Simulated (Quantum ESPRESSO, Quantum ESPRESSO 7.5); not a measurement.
# Complex bands of CsBr (caesium chloride type) under compression and tension

Wanted: energy, gap and decay constants of CsBr (caesium chloride type) over a range of lattice constants.

Method: plane-wave DFT, PBE, GBRV ultrasoft pseudopotentials, in Quantum ESPRESSO 7.5.

Most raw output is cut from this account.

The structure was built from a prototype and need not be the compound's stable phase.

### Step 1. The structure

Symmetry: Pm-3m, No. 221, cubic system. The conventional cell has a = 4.056 Å, b = 4.056 Å, c = 4.056 Å, α = 90.00°, β = 90.00°, γ = 90.00°. Cs has 8 Br at 3.51 Å nearest. Nearest to Br lie 8 Cs at 3.51 Å. Farther neighbours and most contacts between anions are not listed.

### Step 2. Self-consistent run, a = 4.056 Å

pwcond needs a cell whose third axis lies along the current and stands perpendicular to the other two.

a0.scf.in

```
&control
  prefix = 'a0.scf'
  outdir = './out'
  pseudo_dir = './pseudo'
  calculation = 'scf'
  tprnfor = .true.
/
&system
  ibrav = 0
  nat = 2
  ntyp = 2
  ecutwfc = 40
  ecutrho = 200
  occupations = 'fixed'
  nbnd = 12
/
&electrons
  conv_thr = 1e-09
  mixing_beta = 0.6
  electron_maxstep = 120
/
ATOMIC_SPECIES
  Cs  132.9055  cs_pbe_v1.uspp.F.UPF
  Br  79.9040  br_pbe_v1.4.uspp.F.UPF
CELL_PARAMETERS angstrom
  4.05600000000000 0.00000000000000 0.00000000000000
  0.00000000000000 4.05600000000000 0.00000000000000
  0.00000000000000 0.00000000000000 4.05600000000000
ATOMIC_POSITIONS crystal
  Cs  0.000000000000 0.000000000000 0.000000000000
  Br  0.500000000000 0.500000000000 0.500000000000
K_POINTS automatic
  6 6 6 0 0 0
```

Command:

```console
OMP_NUM_THREADS=1 mpirun -n 2 pw.x -nk 2 -in a0.scf.in > a0.scf.out
```

Run time: 5.1 s. Hardware: 2 MPI ranks of Intel Xeon Platinum 8259CL at 2.50GHz (Skylake/Cascade Lake), shared host; peak memory 0.2 GiB.

This step gave:

```
free energy                          : -1498.7487 eV
valence top, on the run's zero       : 4.710 eV
conduction bottom, on the run's zero : 9.345 eV
gap by band count                    : 4.635 eV
```

### Step 3. Complex bands with pwcond.x, a = 4.056 Å

ikind = 0 solves one period of the crystal for all kz, real and complex, at each energy and k across. ewind and epsproj trim the two-dimensional plane-wave basis; nz1 sets the subslabs.

a0.cbs.in

```
&inputcond
  outdir = './out'
  prefixl = 'a0.scf'
  band_file = 'a0.cbs'
  ikind = 0
  ewind = 4.0
  epsproj = 1e-05
  nz1 = 7
  energy0 = 6.5
  denergy = -0.25
/
3
  0.00000000 0.00000000 1.00000000
  0.50000000 0.00000000 1.00000000
  0.50000000 0.50000000 1.00000000
31
```

Command:

```console
OMP_NUM_THREADS=1 mpirun -n 2 pwcond.x -in a0.cbs.in > a0.cbs.out
```

Wall time 80 s (2 MPI ranks); peak memory 0.17 GiB; 2.7 min of CPU time.

This step gave:

```
peak of the smallest κ at the zone centre : 0.311 Å⁻¹
energy of the peak at the zone centre     : 2.25 eV
peak of the smallest κ at (1/2, 0)        : 0.511 Å⁻¹
peak of the smallest κ at (1/2, 1/2)      : 0.33 Å⁻¹
```

K across = (0, 0) in the cell's reciprocal vectors; values within 0.0025 1/Å of each other count once, columns are sorted by size at each energy, a dash where no further value was kept. The Im kz of the slowest decaying states by energy, zero at the highest filled level of the SCF mesh:

| energy (eV) | decay 1 (Å⁻¹) | decay 2 (Å⁻¹) | decay 3 (Å⁻¹) |
| --- | --- | --- | --- |
| -1.00 | 0.489 | 0.565 | 1.28 |
| -0.75 | 0.4 | 0.56 | 1.25 |
| -0.25 | 0.545 | 1.19 | 1.29 |
| 0.00 | 0.014 | 0.537 | 1.16 |
| 0.50 | 0.203 | 0.504 | 0.518 |
| 0.75 | 0.238 | 0.507 | 0.596 |
| 1.25 | 0.281 | 0.483 | 0.752 |
| 1.50 | 0.294 | 0.47 | 0.872 |
| 1.75 | 0.303 | 0.455 | 0.907 |
| 2.25 | 0.311 | 0.422 | 0.844 |
| 2.50 | 0.31 | 0.404 | 0.8 |
| 3.00 | 0.299 | 0.364 | 0.703 |
| 3.25 | 0.288 | 0.342 | 0.649 |
| 3.75 | 0.249 | 0.296 | 0.522 |
| 4.00 | 0.217 | 0.272 | 0.444 |
| 4.25 | 0.172 | 0.247 | 0.347 |
| 4.75 | 0.18 | 0.812 | 1.25 |
| 5.00 | 0.127 | 0.797 | 1.22 |
| 5.50 | 0.763 | 1.16 | 1.20 |
| 5.75 | 0.745 | 1.12 | 1.17 |
| 6.25 | 0.159 | 0.705 | 1.05 |
| 6.50 | 0.184 | 0.683 | 1.01 |

K across = (1/2, 0) in the cell's reciprocal vectors; values within 0.0025 1/Å of each other count once, columns are sorted by size at each energy, a dash where no further value was kept. The Im kz of the slowest decaying states by energy, zero at the highest filled level of the SCF mesh:

| energy (eV) | decay 1 (Å⁻¹) | decay 2 (Å⁻¹) | decay 3 (Å⁻¹) |
| --- | --- | --- | --- |
| -1.00 | 0.51 | 0.634 | 0.874 |
| -0.75 | 0.396 | 0.511 | 0.845 |
| -0.50 | 0.177 | 0.298 | 0.504 |
| -0.25 | 0.259 | 0.287 | 0.572 |
| 0.00 | 0.278 | 0.354 | 0.367 |
| 0.25 | 0.402 | 0.421 | 0.441 |
| 0.50 | 0.438 | 0.454 | 0.523 |
| 0.75 | 0.464 | 0.477 | 0.573 |
| 1.00 | 0.483 | 0.492 | 0.608 |
| 1.25 | 0.497 | 0.503 | 0.631 |
| 1.50 | 0.506 | 0.511 | 0.625 |
| 1.75 | 0.51 | 0.516 | 0.616 |
| 2.00 | 0.511 | 0.519 | 0.604 |
| 2.25 | 0.509 | 0.519 | 0.586 |
| 2.50 | 0.503 | 0.519 | 0.567 |
| 3.00 | 0.482 | 0.513 | 0.528 |
| 3.25 | 0.467 | 0.508 | 0.521 |
| 3.50 | 0.448 | 0.487 | 0.498 |
| 3.75 | 0.426 | 0.464 | 0.472 |
| 4.00 | 0.4 | 0.44 | 0.487 |
| 4.25 | 0.368 | 0.409 | 0.415 |
| 4.50 | 0.329 | 0.372 | 0.387 |
| 4.75 | 0.281 | 0.328 | 0.356 |
| 5.00 | 0.214 | 0.276 | 0.321 |
| 5.25 | 0.094 | 0.208 | 0.28 |
| 5.50 | 0.096 | 0.226 | 0.415 |
| 5.75 | 0.141 | 0.398 | 0.459 |
| 6.00 | 0.38 | 0.426 | 0.443 |
| 6.25 | 0.114 | 0.36 | 0.387 |
| 6.50 | 0.16 | 0.338 | 0.342 |

K across = (1/2, 1/2) in the cell's reciprocal vectors; values within 0.0025 1/Å of each other count once, columns are sorted by size at each energy, a dash where no further value was kept. Im kz of the slowest decaying states against energy, zero at the highest filled level of the SCF mesh:

| energy (eV) | decay 1 (Å⁻¹) | decay 2 (Å⁻¹) | decay 3 (Å⁻¹) |
| --- | --- | --- | --- |
| -1.00 | 0.542 | 1.55 | 2.08 |
| -0.75 | 0.54 | 1.53 | 2.06 |
| -0.50 | 0.168 | 0.536 | 1.51 |
| -0.25 | 0.272 | 0.531 | 1.49 |
| 0.00 | 0.11 | 0.337 | 0.526 |
| 0.25 | 0.187 | 0.384 | 0.52 |
| 0.50 | 0.231 | 0.421 | 0.513 |
| 0.75 | 0.262 | 0.45 | 0.505 |
| 1.00 | 0.285 | 0.475 | 0.496 |
| 1.25 | 0.301 | 0.486 | 0.495 |
| 1.50 | 0.314 | 0.476 | 0.512 |
| 1.75 | 0.322 | 0.464 | 0.527 |
| 2.00 | 0.327 | 0.452 | 0.538 |
| 2.25 | 0.33 | 0.438 | 0.548 |
| 2.50 | 0.33 | 0.424 | 0.556 |
| 3.00 | 0.323 | 0.391 | 0.566 |
| 3.25 | 0.316 | 0.372 | 0.568 |
| 3.50 | 0.307 | 0.351 | 0.569 |
| 3.75 | 0.295 | 0.329 | 0.569 |
| 4.00 | 0.281 | 0.303 | 0.566 |
| 4.25 | 0.264 | 0.275 | 0.562 |
| 4.50 | 0.242 | 0.556 | 1.03 |
| 4.75 | 0.202 | 0.217 | 0.548 |
| 5.00 | 0.151 | 0.184 | 0.538 |
| 5.25 | 0.064 | 0.141 | 0.524 |
| 5.50 | 0.066 | 0.507 | 0.908 |
| 5.75 | 0.486 | 0.878 | 1.50 |
| 6.00 | 0.46 | 0.85 | 1.47 |
| 6.25 | 0.426 | 0.821 | 1.45 |
| 6.50 | 0.384 | 0.795 | 1.42 |

### Step 4. Ground state, a = 4.186 Å

a1.scf.in, as its differences from the input of step 2:

```diff
@@ -1,3 +1,3 @@
 &control
-  prefix = 'a0.scf'
+  prefix = 'a1.scf'
   outdir = './out'
@@ -25,5 +25,5 @@
 CELL_PARAMETERS angstrom
-  4.05600000000000 0.00000000000000 0.00000000000000
-  0.00000000000000 4.05600000000000 0.00000000000000
-  0.00000000000000 0.00000000000000 4.05600000000000
+  4.18600000000000 0.00000000000000 0.00000000000000
+  0.00000000000000 4.18600000000000 0.00000000000000
+  0.00000000000000 0.00000000000000 4.18600000000000
 ATOMIC_POSITIONS crystal
```

Command:

```console
OMP_NUM_THREADS=1 mpirun -n 2 pw.x -nk 2 -in a1.scf.in > a1.scf.out
```

The job ended after 5.4 s (2 MPI ranks; peak memory 0.21 GiB; 10 s of CPU time).

Numbers from this step:

| Item | Value |
| --- | --- |
| free energy | -1498.9022 eV |
| valence top, on the run's zero | 3.751 eV |
| conduction bottom, on the run's zero | 8.559 eV |
| gap by band count | 4.808 eV |

### Step 5. Complex bands with pwcond.x, a = 4.186 Å

a1.cbs.in, as its differences from the input of step 3:

```diff
@@ -2,4 +2,4 @@
   outdir = './out'
-  prefixl = 'a0.scf'
-  band_file = 'a0.cbs'
+  prefixl = 'a1.scf'
+  band_file = 'a1.cbs'
   ikind = 0
```

Command:

```console
OMP_NUM_THREADS=1 mpirun -n 2 pwcond.x -in a1.cbs.in > a1.cbs.out
```

Run time: 86 s. Hardware: 2 MPI ranks; peak memory 0.18 GiB; 2.8 min of CPU time.

This step gave:

* peak of the smallest κ at the zone centre: 0.314 Å⁻¹
* peak of the smallest κ at (1/2, 0): 0.52 Å⁻¹
* peak of the smallest κ at (1/2, 1/2): 0.344 Å⁻¹

K across = (0, 0) in the cell's reciprocal vectors; values within 0.0025 1/Å of each other count once, columns are sorted by size at each energy, a dash where no further value was kept. Im kz of the slowest decaying states against energy, zero at the highest filled level of the SCF mesh:

| energy (eV) | decay 1 (Å⁻¹) | decay 2 (Å⁻¹) | decay 3 (Å⁻¹) |
| --- | --- | --- | --- |
| -1.00 | 0.574 | 0.59 | 1.30 |
| -0.75 | 0.498 | 0.584 | 1.27 |
| -0.50 | 0.376 | 0.578 | 1.25 |
| -0.25 | 0.57 | 1.22 | 1.26 |
| 0.00 | 0.015 | 0.021 | 0.561 |
| 0.25 | 0.158 | 0.423 | 0.552 |
| 0.50 | 0.212 | 0.542 | 0.564 |
| 0.75 | 0.247 | 0.531 | 0.667 |
| 1.00 | 0.272 | 0.519 | 0.764 |
| 1.25 | 0.289 | 0.506 | 0.908 |
| 1.50 | 0.301 | 0.492 | 0.913 |
| 1.75 | 0.309 | 0.477 | 0.915 |
| 2.00 | 0.313 | 0.461 | 0.914 |
| 2.25 | 0.314 | 0.444 | 0.879 |
| 2.50 | 0.312 | 0.425 | 0.837 |
| 3.00 | 0.298 | 0.382 | 0.745 |
| 3.25 | 0.286 | 0.358 | 0.694 |
| 3.50 | 0.271 | 0.331 | 0.639 |
| 3.75 | 0.251 | 0.3 | 0.578 |
| 4.00 | 0.226 | 0.265 | 0.509 |
| 4.25 | 0.193 | 0.223 | 0.427 |
| 4.50 | 0.148 | 0.169 | 0.324 |
| 4.75 | 0.065 | 0.083 | 0.159 |
| 5.00 | 0.795 | 1.19 | 1.20 |
| 5.25 | 0.778 | 1.16 | 1.18 |
| 5.50 | 0.76 | 1.13 | 1.15 |
| 5.75 | 0.74 | 1.09 | 1.12 |
| 6.00 | 0.079 | 0.719 | 1.05 |
| 6.25 | 0.159 | 0.697 | 1.02 |
| 6.50 | 0.191 | 0.674 | 0.979 |

### Step 6. Ground state, a = 4.315 Å

a2.scf.in, as its differences from the input of step 4:

```diff
@@ -1,3 +1,3 @@
 &control
-  prefix = 'a1.scf'
+  prefix = 'a2.scf'
   outdir = './out'
@@ -25,5 +25,5 @@
 CELL_PARAMETERS angstrom
-  4.18600000000000 0.00000000000000 0.00000000000000
-  0.00000000000000 4.18600000000000 0.00000000000000
-  0.00000000000000 0.00000000000000 4.18600000000000
+  4.31500000000000 0.00000000000000 0.00000000000000
+  0.00000000000000 4.31500000000000 0.00000000000000
+  0.00000000000000 0.00000000000000 4.31500000000000
 ATOMIC_POSITIONS crystal
```

Command:

```console
OMP_NUM_THREADS=1 mpirun -n 2 pw.x -nk 2 -in a2.scf.in > a2.scf.out
```

It took 8.1 s on 2 MPI ranks; peak memory 0.19 GiB.

Numbers from this step:

| Item | Value |
| --- | --- |
| free energy | -1498.9672 eV |
| valence top, on the run's zero | 2.941 eV |
| conduction bottom, on the run's zero | 7.393 eV |
| gap by band count | 4.452 eV |

The run needed 7 iterations to bring the estimated error under 1e-09 Ry.

### Step 7. Complex band structure, a = 4.315 Å

a2.cbs.in, as its differences from the input of step 5:

```diff
@@ -2,4 +2,4 @@
   outdir = './out'
-  prefixl = 'a1.scf'
-  band_file = 'a1.cbs'
+  prefixl = 'a2.scf'
+  band_file = 'a2.cbs'
   ikind = 0
```

Command:

```console
OMP_NUM_THREADS=1 mpirun -n 2 pwcond.x -in a2.cbs.in > a2.cbs.out
```

It took 1.7 min on 2 MPI ranks; peak memory 0.16 GiB; 3.3 min of CPU time.

Numbers from this step:

```
peak of the smallest κ at the zone centre : 0.316 Å⁻¹
energy of the peak at the zone centre     : 2 eV
peak of the smallest κ at (1/2, 0)        : 0.521 Å⁻¹
peak of the smallest κ at (1/2, 1/2)      : 0.358 Å⁻¹
```

K across = (0, 0) in the cell's reciprocal vectors; values within 0.0025 1/Å of each other count once, columns are sorted by size at each energy, a dash where no further value was kept. Im kz of the slowest decaying states against energy, zero at the highest filled level of the SCF mesh:

| energy (eV) | decay 1 (Å⁻¹) | decay 2 (Å⁻¹) | decay 3 (Å⁻¹) |
| --- | --- | --- | --- |
| -1.00 | 0.613 | 0.646 | 1.32 |
| -0.75 | 0.578 | 0.606 | 1.29 |
| -0.25 | 0.237 | 0.591 | 1.23 |
| 0.00 | 0.023 | 0.06 | 0.582 |
| 0.50 | 0.222 | 0.562 | 0.633 |
| 0.75 | 0.257 | 0.55 | 0.757 |
| 1.25 | 0.297 | 0.525 | 0.915 |
| 1.50 | 0.308 | 0.511 | 0.92 |
| 1.75 | 0.314 | 0.495 | 0.921 |
| 2.25 | 0.315 | 0.461 | 0.902 |
| 2.50 | 0.31 | 0.443 | 0.861 |
| 3.00 | 0.289 | 0.4 | 0.772 |
| 3.25 | 0.272 | 0.376 | 0.723 |
| 3.75 | 0.221 | 0.321 | 0.612 |
| 4.00 | 0.183 | 0.288 | 0.548 |
| 4.25 | 0.125 | 0.25 | 0.473 |
| 4.75 | 0.137 | 0.258 | 0.807 |
| 5.00 | 0.79 | 1.16 | 1.16 |
| 5.50 | 0.752 | 1.09 | 1.1 |
| 5.75 | 0.731 | 1.06 | 1.07 |
| 6.25 | 0.167 | 0.685 | 0.982 |
| 6.50 | 0.201 | 0.66 | 0.941 |

K across = (1/2, 0) in the cell's reciprocal vectors; values within 0.0025 1/Å of each other count once, columns are sorted by size at each energy, a dash where no further value was kept. Table of Im kz of the slowest decaying states by energy, zero at the highest filled level of the SCF mesh:

| energy (eV) | decay 1 (Å⁻¹) | decay 2 (Å⁻¹) | decay 3 (Å⁻¹) |
| --- | --- | --- | --- |
| -1.00 | 0.6 | 0.747 | 0.903 |
| -0.75 | 0.372 | 0.653 | 0.671 |
| -0.25 | 0.25 | 0.294 | 0.724 |
| 0.00 | 0.022 | 0.265 | 0.374 |
| 0.50 | 0.415 | 0.466 | 0.534 |
| 0.75 | 0.449 | 0.494 | 0.595 |
| 1.25 | 0.491 | 0.527 | 0.66 |
| 1.50 | 0.503 | 0.536 | 0.665 |
| 1.75 | 0.511 | 0.54 | 0.646 |
| 2.25 | 0.52 | 0.537 | 0.607 |
| 2.50 | 0.521 | 0.53 | 0.588 |
| 3.00 | 0.506 | 0.518 | 0.548 |
| 3.25 | 0.49 | 0.514 | 0.527 |
| 3.75 | 0.446 | 0.482 | 0.502 |
| 4.00 | 0.417 | 0.458 | 0.47 |
| 4.25 | 0.383 | 0.432 | 0.485 |
| 4.75 | 0.287 | 0.341 | 0.373 |
| 5.00 | 0.213 | 0.281 | 0.339 |
| 5.50 | 0.018 | 0.249 | 0.42 |
| 5.75 | 0.176 | 0.403 | 0.476 |
| 6.25 | 0.129 | 0.363 | 0.397 |
| 6.50 | 0.155 | 0.339 | 0.345 |

K across = (1/2, 1/2) in the cell's reciprocal vectors; values within 0.0025 1/Å of each other count once, columns are sorted by size at each energy, a dash where no further value was kept. Table of Im kz of the slowest decaying states by energy, zero at the highest filled level of the SCF mesh:

| energy (eV) | decay 1 (Å⁻¹) | decay 2 (Å⁻¹) | decay 3 (Å⁻¹) |
| --- | --- | --- | --- |
| -1.00 | 0.599 | 1.48 | 1.96 |
| -0.75 | 0.594 | 1.46 | 1.94 |
| -0.50 | 0.155 | 0.588 | 1.44 |
| -0.25 | 0.316 | 0.582 | 1.42 |
| 0.00 | 0.014 | 0.401 | 0.575 |
| 0.25 | 0.18 | 0.459 | 0.567 |
| 0.50 | 0.241 | 0.504 | 0.558 |
| 0.75 | 0.279 | 0.539 | 0.548 |
| 1.00 | 0.307 | 0.538 | 0.568 |
| 1.25 | 0.326 | 0.526 | 0.593 |
| 1.50 | 0.34 | 0.514 | 0.614 |
| 1.75 | 0.349 | 0.501 | 0.632 |
| 2.00 | 0.355 | 0.487 | 0.648 |
| 2.25 | 0.358 | 0.471 | 0.662 |
| 2.50 | 0.357 | 0.455 | 0.675 |
| 3.00 | 0.349 | 0.418 | 0.698 |
| 3.25 | 0.341 | 0.397 | 0.709 |
| 3.50 | 0.331 | 0.374 | 0.722 |
| 3.75 | 0.318 | 0.349 | 0.737 |
| 4.00 | 0.302 | 0.322 | 0.765 |
| 4.25 | 0.282 | 0.29 | 0.793 |
| 4.50 | 0.254 | 0.258 | 0.774 |
| 4.75 | 0.21 | 0.229 | 0.753 |
| 5.00 | 0.152 | 0.191 | 0.73 |
| 5.25 | 0.04 | 0.138 | 0.706 |
| 5.50 | 0.014 | 0.679 | 1.39 |
| 5.75 | 0.65 | 1.37 | 1.39 |
| 6.00 | 0.618 | 1.34 | 1.36 |
| 6.25 | 0.582 | 1.31 | 1.33 |
| 6.50 | 0.54 | 1.28 | 1.29 |

### Step 8. SCF with pw.x, a = 4.445 Å

a3.scf.in, as its differences from the input of step 6:

```diff
@@ -1,3 +1,3 @@
 &control
-  prefix = 'a2.scf'
+  prefix = 'a3.scf'
   outdir = './out'
@@ -25,5 +25,5 @@
 CELL_PARAMETERS angstrom
-  4.31500000000000 0.00000000000000 0.00000000000000
-  0.00000000000000 4.31500000000000 0.00000000000000
-  0.00000000000000 0.00000000000000 4.31500000000000
+  4.44500000000000 0.00000000000000 0.00000000000000
+  0.00000000000000 4.44500000000000 0.00000000000000
+  0.00000000000000 0.00000000000000 4.44500000000000
 ATOMIC_POSITIONS crystal
```

Command:

```console
OMP_NUM_THREADS=1 mpirun -n 2 pw.x -nk 2 -in a3.scf.in > a3.scf.out
```

The job ended after 8.2 s (2 MPI ranks; peak memory 0.22 GiB).

Numbers from this step:

| Property | Result |
| --- | --- |
| free energy | -1498.9704 eV |
| valence top, on the run's zero | 2.267 eV |
| conduction bottom, on the run's zero | 6.390 eV |
| gap by band count | 4.122 eV |

### Step 9. Complex band structure, a = 4.445 Å

a3.cbs.in, as its differences from the input of step 7:

```diff
@@ -2,4 +2,4 @@
   outdir = './out'
-  prefixl = 'a2.scf'
-  band_file = 'a2.cbs'
+  prefixl = 'a3.scf'
+  band_file = 'a3.cbs'
   ikind = 0
```

Command:

```console
OMP_NUM_THREADS=1 mpirun -n 2 pwcond.x -in a3.cbs.in > a3.cbs.out
```

Wall time 1.8 min (2 MPI ranks); peak memory 0.16 GiB.

Read from the output:

```
peak of the smallest κ at the zone centre : 0.319 Å⁻¹
energy of the peak at the zone centre     : 1.75 eV
peak of the smallest κ at (1/2, 0)        : 0.52 Å⁻¹
peak of the smallest κ at (1/2, 1/2)      : 0.371 Å⁻¹
```

(Part 1 of 2 ends here.)

[Logs are printed without paths, hosts, clocks, repeated set-up lines and the standing remarks that a program may print on its own settings, such as how far it seeks lower states.]

[Hosts, paths, dates, database ids (printed as entryN), source tags and the programs' standing remarks are cut or masked in the printed files.]

[Maps of the electrostatic potential energy from the unnamed code leave out the sawtooth potential of an applied field or a dipole correction, so their vacuum need not be flat; planar profiles and work functions include it.]
